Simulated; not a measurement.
# Nb2COS MXene bilayer (AA) in a perpendicular field

What dipole does a perpendicular field induce in the Nb2COS MXene bilayer (AA)? A positive field points along +c.

Calculated with an electronic-structure code; plane-wave DFT, LDA, built-in PAW.

Most raw output is cut from this account.

### Step 1. Set-up

The cell holds 10 atoms: 2 S, 4 Nb, 2 C and 2 O. Its edges and angles: a = 3.151 Å, b = 3.151 Å, c = 31.667 Å, α = 90.0°, β = 90.0°, γ = 120.0°. Regions: layer 1: Nb2COS MXene, 5 atoms (1 S, 2 Nb, 1 C and 1 O); layer 2: Nb2COS MXene, 5 atoms (1 S, 2 Nb, 1 C and 1 O). Vacuum lies along c.

### Step 2. Relaxation

The starting cell is a guess, so the in-plane lattice and the atoms are relaxed first, with the slab cut off from its images along the normal. The program lengthens the vector along the normal by itself, so c and the volume that it reports differ from the typed ones.

Input file input.yaml:

```yaml
crystal:
  lattice:
    - [3.150576, 0.0, 0.0]
    - [-1.575288, 2.7284788526, 0.0]
    - [0.0, 0.0, 31.6673905173]
  atoms:
    - { symbol: S, position: [0.3333333333, 0.6666666667, 0.2842040299] }
    - { symbol: Nb, position: [0.6666666667, 0.3333333333, 0.3395512668] }
    - { symbol: C, position: [0.0, 0.0, 0.3788072122] }
    - { symbol: Nb, position: [0.3333333333, 0.6666666667, 0.4180631575] }
    - { symbol: O, position: [0.6666666667, 0.3333333333, 0.4534221173] }
    - { symbol: S, position: [0.3333333333, 0.6666666667, 0.5465778827] }
    - { symbol: Nb, position: [0.6666666667, 0.3333333333, 0.6019251196] }
    - { symbol: C, position: [0.0, 0.0, 0.641181065] }
    - { symbol: Nb, position: [0.3333333333, 0.6666666667, 0.6804370103] }
    - { symbol: O, position: [0.6666666667, 0.3333333333, 0.7157959701] }
  periodic: [true, true, false]
kpoints:
  mp_grid: { grid: [12, 12, 1] }
hamiltonian:
  xc: lda
scf:
  occupations: { method: fermi_dirac, width: 0.05 }
  convergence: { dr2_threshold: 1.0e-09 }
relax:
  f_tol: 0.004
  max_steps: 90
  cell: {}
output:
  write_potential: true
  write_density: true
  volumetric_format: npy
```

On the command line:

```sh
dft run input.yaml --threads 4 --pin off --max-ram 6144MiB --backend cpu --events-out ev --progress --plain --runs-dir out
```

Wall time 3.5 min (4 threads of Arm Neoverse N1, shared host); peak memory 0.97 GiB; 13 min of CPU time.

The steps of the relaxation:

```tsv
step	energy less that of the first step (eV)	largest force component (eV/Å)	volume (Å³)
1	0.0000	1.5731	439.57
2	-0.2461	0.7666	441.60
3	-0.3337	0.0766	436.21
4	-0.3429	0.1013	437.76
5	-0.3439	0.0157	438.78
6	-0.3438	0.0140	439.00
7	-0.3439	0.0010	438.98
8*	-0.3435	0.0010	438.98
```

Relaxation steps marked * repeat the geometry before them on a plane-wave basis chosen anew for their cell, so energy and pressure can jump there.

The run keeps the 6 symmetry operations that it works with, so distortions that break them were not tested.

```tsv
cell as run	before	after	change
a (Å)	3.151	3.148	-0.1 %
b (Å)	3.151	3.148	-0.1 %
```

The atoms that moved most (Å, along periodic axes as changes of fractional coordinates times the final cell, across vacuum about the mean position):

```tsv
atom	dx	dy	dz	length
O10	0.000	0.000	-0.377	0.377
S1	0.000	0.000	0.376	0.376
Nb2	0.000	0.000	0.277	0.277
Nb9	0.000	0.000	-0.275	0.275
C8	0.000	0.000	-0.255	0.255
C3	0.000	0.000	0.252	0.252
Nb4	0.000	0.000	0.234	0.234
Nb7	0.000	0.000	-0.230	0.230
```

Numbers from this step:

| Property | Result |
| --- | --- |
| energy at zero smearing | -21114.0795 eV |

The lattice constant a goes from 3.151 to 3.148 Å.

### Step 3. Single point, field 0

A sawtooth potential applies the field, turning back in the middle of the vacuum. With the dipole correction the typed value is the field outside the slab. The induced dipole is small, so the SCF threshold is tight.

The cell differs from the one that the last finished run ended in (c 51.135 → 30.915 Å).

Input file input.yaml:

```yaml
crystal:
  lattice:
    - [3.1484813703, 0.0, 0.0]
    - [-1.5742406851, 2.72666485, 0.0]
    - [0.0, 0.0, 30.9145402894]
  atoms:
    - { symbol: S, position: [0.3333333333, 0.6666666667, 0.2911251442] }
    - { symbol: Nb, position: [0.6666666667, 0.3333333333, 0.3446389868] }
    - { symbol: C, position: [0.0, 0.0, 0.3840373139] }
    - { symbol: Nb, position: [0.3333333333, 0.6666666667, 0.4236539959] }
    - { symbol: O, position: [0.6666666667, 0.3333333333, 0.4564966039] }
    - { symbol: S, position: [0.3333333333, 0.6666666667, 0.5434783726] }
    - { symbol: Nb, position: [0.6666666667, 0.3333333333, 0.5969766883] }
    - { symbol: C, position: [0.0, 0.0, 0.6363760232] }
    - { symbol: Nb, position: [0.3333333333, 0.6666666667, 0.6759689974] }
    - { symbol: O, position: [0.6666666667, 0.3333333333, 0.7088748558] }
kpoints:
  mp_grid: { grid: [18, 18, 1] }
  band_path:
    path: [[0, 0, 0], [0.5, 0, 0], [0.33333333, 0.33333333, 0], [0, 0, 0]]
    npoints: 16
hamiltonian:
  xc: lda
scf:
  occupations: { method: fermi_dirac, width: 0.02585 }
  convergence: { dr2_threshold: 1.0e-10 }
efield:
  axis: 3
  dipole_correction: true
  ramp_position: 0.97
  ramp_width: 0.06
  amplitude: 0
output:
  dos: { projected: true, e_range: [-6, 5] }
  bader: true
  write_potential: true
  write_density: true
  volumetric_format: npy
  elf: true
```

Run time: 79 s. Hardware: 4 threads; peak memory 0.97 GiB.

This step gave:

```
energy at zero smearing        : -21114.0858 eV
work function, upper face      : 5.795 eV
work function, lower face      : 5.707 eV
dipole along the normal        : -0.004174 e·Å
step between the vacuum levels : 0.08796 eV
```

Running mean over a fixed 2.7 Å (it still follows the layers) of the planar mean; the ramp of the sawtooth is left out. Electron's electrostatic potential energy less the Fermi level against z:

```tsv
z (Å)	electron's electrostatic potential energy less the Fermi level (eV)
4	5.71
5	5.71
6	5.67
7	4.90
8	0.384
9	-4.94
10	-11.6
11	-12.5
12	-14.2
13	-13.2
14	-8.38
15	-0.895
16	-0.898
17	-6.66
18	-11.8
19	-12.9
20	-14.0
21	-12.6
22	-6.68
23	1.94
24	5.60
25	5.79
26	5.79
27	5.80
```

The density of states has structure finer than the step of the table below, so its rows give means over 0.25 eV, whole bins alone (the curve runs from -6 to 1.99 eV). Peaks (eV: height): -5.890: 20.3, -5.010: 14.1, -4.590: 15.9, -4.350: 12.5, -3.790: 17.3, -3.660: 12.4, 1.660: 14.2.

Density of states against energy, zero at the Fermi level; means over each step:

energy (eV), density of states (states/eV a cell) and a bar from the least value:
```
    -5.75        9.1 #####################
    -5.50        7.9 ##################
    -5.25        5.9 ############
    -5.00        9.9 ########################
    -4.75        7.9 ##################
    -4.50        9.2 ######################
    -4.25        8.2 ###################
    -4.00        7.1 ################
    -3.75       12.1 ##############################
    -3.50        6.6 ##############
    -3.25        2.8 ###
    -3.00        3.0 ####
    -2.75        4.1 #######
    -2.50        6.8 ###############
    -2.25        5.0 ##########
    -2.00        4.3 ########
    -1.75        3.4 #####
    -1.50        3.1 ####
    -1.25        3.2 ####
    -1.00        3.1 ####
    -0.75        3.6 ######
    -0.50        2.7 ###
    -0.25        1.6 
     0.00        2.9 ####
     0.25        3.5 #####
     0.50        2.6 ###
     0.75        2.9 ####
     1.00        3.2 ####
     1.25        6.6 ##############
     1.50        7.8 ##################
     1.75        8.9 #####################
```

Projected DOS per atom over height of the atomic layer and energy from the Fermi level. Layers: S Nb C Nb O S Nb C Nb O from below.

Ten even steps from '0' (0.10 states/eV) to '9' (2.08 states/eV), each cell a mean:
```
0409004090
0609006090
0204002040
0102001020
0102001020
1102011020
0001000010
1201012010
1101011010
2100021000
3100032000
6100051000
7110171101
3000130000
1100121001
4541546515
3441424425
3342333414
4442233324
3322633224
1223612346
1236922369
```
Columns: height of the atomic layer (Å) from 9 to 21.9 (not evenly spaced); rows upwards: energy from the Fermi level (eV) from -5.96 to 1.96.

The electronic bands at the labelled points (eV, zero at the Fermi level):

```tsv
point	band 39	band 40	band 41	band 42	band 43	band 44	band 45	band 46
Γ	-0.77	-0.77	-0.37	-0.37	-0.35	-0.35	-0.21	-0.03
halfway	-1.65	-1.63	-1.49	-1.30	0.74	0.77	1.17	1.26
M	-1.86	-1.75	-1.50	-1.45	1.14	1.22	2.03	2.03
halfway	-2.67	-2.53	-0.59	-0.48	1.37	1.41	1.50	1.57
K	-3.31	-3.26	0.49	0.54	0.62	0.85	1.46	1.49
halfway	-2.11	-2.03	-0.52	-0.38	-0.13	0.00	1.76	1.78
Γ	-0.77	-0.77	-0.37	-0.37	-0.35	-0.35	-0.21	-0.03
```

Electrostatic potential energy in the ca plane at fractional y = 0.333, with atoms of Nb and O within 0.2 Å of it. With pseudopotentials it is smooth inside the atoms' cores, unlike the true potential.

Ten even steps from '0' (-65 eV) to '9' (10 eV), each cell a mean:
```
99999999999999999986446899888889999999987445
99999999999999999862003789998435999999974001
99999999999999999850001689997314899999972000
99999999999999999862003789998546999999984101
99999999999999999886557898888889999999987546
99999999999999988888888888767899999998888888
99999999999999988899999888766899999988889999
99999999999999988888888888777899999998888888
```
Columns run along c (16.0 Å, from fractional 0.11 to 0.62 of the cell; values clipped at the 3rd and 97th percentile), rows up along a (3.1 Å). Atoms in or near the plane, at fractional coordinates: Nb at (0.34, 0.67), O at (0.46, 0.67), Nb at (0.60, 0.67).

Valence density in the ca plane at fractional y = 0.333, with atoms of Nb and O within 0.2 Å of it. It is the smooth field of the valence electrons, not physical close to the nuclei.

Ten even steps from '0' (0.0 e/Å³) to '9' (6.9 e/Å³), each cell a mean:
```
00000001221000000011000000000122100000011000
00000002675100000265100000001466300000146300
00000004766200001498200000001677410000279510
00000002564100000254100000001466300000145200
00000000121000000010000000000121000000011000
00000000000000000000000000000000000001000000
00000000000000011000000000000000000011000000
00000000000000000000000000000000000000000000
```
Columns run along c (16.0 Å, from fractional 0.24 to 0.76 of the cell), rows up along a (3.1 Å). Atoms in or near the plane, at fractional coordinates: Nb at (0.34, 0.67), O at (0.46, 0.67), Nb at (0.60, 0.67), O at (0.71, 0.67).

ELF in the ca plane at fractional y = 0.333, with atoms of Nb and O within 0.2 Å of it. It is the smooth field of the valence electrons, not physical close to the nuclei.

Ten even steps from '0' (0.00) to '9' (0.84), each cell a mean:
```
52342125887301356524763343113788741000000000
85222158889610012248788322137889963100000000
87211268569710011158448412148748973100000000
85222148899610123238887322127989963000000000
42442124787201467533653343212688631000000000
35753232221014789863224674232122100000000000
57863342100016899874236874343100000000000000
25753221232004789852223664222133210000000000
```
Columns run along c (16.0 Å, from fractional 0.36 to 0.88 of the cell), rows up along a (3.1 Å). Atoms in or near the plane, at fractional coordinates: O at (0.46, 0.67), Nb at (0.60, 0.67), O at (0.71, 0.67).

The work function of the upper face is 5.80 eV.

### Step 4. Single point, field 0.05 V/Å

Changes to input.yaml since step 3:

```diff
@@ -31,6 +31,4 @@
   ramp_width: 0.06
-  amplitude: 0
+  amplitude: 0.05
 output:
-  dos: { projected: true, e_range: [-6, 5] }
-  bader: true
   write_potential: true
@@ -38,2 +36 @@
   volumetric_format: npy
-  elf: true
```

Run time: 60 s. Hardware: 4 threads; peak memory 0.91 GiB.

The dipole is 0.0300 e·Å, 0.0341 e·Å from its value without field.

### Step 5. Atoms held, field -0.05 V/Å

Changes to input.yaml since step 4:

```diff
@@ -31,3 +31,3 @@
   ramp_width: 0.06
-  amplitude: 0.05
+  amplitude: -0.05
 output:
```

Run time: 61 s. Hardware: 4 threads; peak memory 0.91 GiB.

The dipole is -0.0383 e·Å, -0.0342 e·Å from its value without field.

### Step 6. Single point, field 0.1 V/Å

Changes to input.yaml since step 5:

```diff
@@ -31,3 +31,3 @@
   ramp_width: 0.06
-  amplitude: -0.05
+  amplitude: 0.1
 output:
```

The job ended after 60 s (4 threads; peak memory 0.91 GiB; 3.9 min of CPU time).

The dipole is 0.0641 e·Å, 0.0683 e·Å from its value without field.

### Step 7. Single point, field 0.2 V/Å

Changes to input.yaml since step 6:

```diff
@@ -31,3 +31,3 @@
   ramp_width: 0.06
-  amplitude: 0.1
+  amplitude: 0.2
 output:
```

It took 59 s on 4 threads; peak memory 0.9 GiB; 3.9 min of CPU time.

The dipole is 0.132 e·Å, 0.137 e·Å from its value without field.

### Step 8. Single point, field 0.3 V/Å

Changes to input.yaml since step 7:

```diff
@@ -31,4 +31,6 @@
   ramp_width: 0.06
-  amplitude: 0.2
+  amplitude: 0.3
 output:
+  dos: { projected: true, e_range: [-6, 5] }
+  bader: true
   write_potential: true
@@ -36 +38,2 @@
   volumetric_format: npy
+  elf: true
```

Wall time 88 s (4 threads); peak memory 0.95 GiB.

The dipole is 0.201 e·Å, 0.205 e·Å from its value without field.

### Step 9. Response, atoms held

This step: plane-wave DFT, LDA, built-in PAW; response to a field along the normal, atoms held.

The dipoles give the slope, and the difference of two potentials shows where the field is screened.

Numbers from this step:

```
equivalent conductor thickness p/(ε₀AE) : 14.40 Å
distance between the outer atoms        : 12.91 Å
```

The dipole of the cell by applied field:

```tsv
applied field (V/Å)	dipole of the cell (e·Å)
-0.050	-0.0383
0.000	-0.00417
0.050	0.0300
0.100	0.0641
0.200	0.132
0.300	0.201
```

Local field over the applied field, running mean. From the potentials at -0.05 and 0.05 V/Å; running mean over 2.5 Å. The local field over applied field by z:

```tsv
z (Å)	local field over applied field
5	0.997
6	0.973
7	0.823
8	0.489
9	0.156
10	0.0303
11	0.0205
12	0.0120
13	0.00261
14	6.4e-4
15	0.00368
16	0.00400
17	0.00584
18	0.00700
19	9.0e-4
20	0.0196
21	0.0964
22	0.345
23	0.690
24	0.936
25	0.994
26	1.000
```

The induced electron density oscillates, so the rows of the table below give means over windows of 1 Å about each position, cut where the curve ends. Its maxima inside the range that stand out by 2 % of the span (Å: e/Å³ per V/Å): 8.0: 0.00366, 9.2: 0.00113, 10.7: 4.8e-4, 12.9: 3.3e-4, 16.0: 7.4e-5, 17.9: 1.6e-4, 19.3: 2.3e-4, 21.2: -1.6e-4, 22.0: -0.00159. Its minima: 8.9: 9.7e-4, 10.2: -7.0e-4, 12.3: -1.4e-4, 13.6: -1.5e-4, 16.9: -1.9e-4, 18.7: -1.0e-4, 20.3: -4.5e-4, 21.8: -0.00197, 22.6: -0.00363.

Electrons, planar mean, per unit field. Table of induced electron density by z; means over each step:

```tsv
z (Å)	induced electron density (e/Å³ per V/Å)
5	1.3e-5
6	1.4e-4
7	0.00114
8	0.00312
9	0.00115
10	-3.1e-4
11	1.7e-4
12	1.8e-5
13	1.2e-4
14	-7.8e-5
15	4.6e-6
16	4.2e-5
17	-1.0e-4
18	8.7e-5
19	6.0e-5
20	-2.7e-4
21	-3.8e-4
22	-0.00218
23	-0.00238
24	-3.5e-4
25	-2.7e-5
26	-1.7e-6
```

By hand: between -0.05 and 0.05 V/Å the dipole changes by 0.06830 e·Å, a slope of 0.6830 e·Å²/V. A perfect conductor of thickness t has p = ε₀AEt, so t = 180.95 × 0.6830 / 8.585 = 14.40 Å (e/ε₀ = 180.95 V·Å, A in Å²).

The induced dipole is that of a conductor 14.40 Å thick.

### Step 10. Relaxing in the field, field 0.1 V/Å

This step: plane-wave DFT, LDA, built-in PAW.

Now the atoms may follow the field. A weak field makes forces of meV/Å to tens of meV/Å, so the force tolerance is set well below the usual one.

Changes to input.yaml since step 8:

```diff
@@ -17,6 +17,3 @@
 kpoints:
-  mp_grid: { grid: [18, 18, 1] }
-  band_path:
-    path: [[0, 0, 0], [0.5, 0, 0], [0.33333333, 0.33333333, 0], [0, 0, 0]]
-    npoints: 16
+  mp_grid: { grid: [12, 12, 1] }
 hamiltonian:
@@ -31,6 +28,7 @@
   ramp_width: 0.06
-  amplitude: 0.3
+  amplitude: 0.1
+relax:
+  f_tol: 0.001
+  max_steps: 60
 output:
-  dos: { projected: true, e_range: [-6, 5] }
-  bader: true
   write_potential: true
@@ -38,2 +36 @@
   volumetric_format: npy
-  elf: true
```

The job ended after 61 s (4 threads; peak memory 0.65 GiB).

No atom moved by 0.005 Å in the relaxation.

This step gave:

```yaml
energy_at_zero_smearing: -21114.0815 eV
dipole_along_the_normal: 0.06521 e·Å
```

The relaxation took 5 steps and lowered the energy by 1.2e-4 eV; the largest force on the free atoms ends at 1.1e-4 eV/Å.

The dipole is 0.0652 e·Å, 0.0694 e·Å from its value without field.

(Part 1 of 2 ends here.)

[Logs are printed without paths, hosts, clocks, repeated set-up lines and the standing remarks that a program may print on its own settings, such as how far it seeks lower states.]

[Hosts, paths, dates, database ids (printed as entryN), source tags and the programs' standing remarks are cut or masked in the printed files.]

[Maps of the electrostatic potential energy from the program leave out the sawtooth potential of an applied field or a dipole correction, so their vacuum need not be flat; planar profiles and work functions include it.]

[The density of states shown here was stored with 400 of the rows of the run's finer table, so its peaks can read low, often by over a quarter, or be missed, and its means over a window can be off by a tenth or more.]
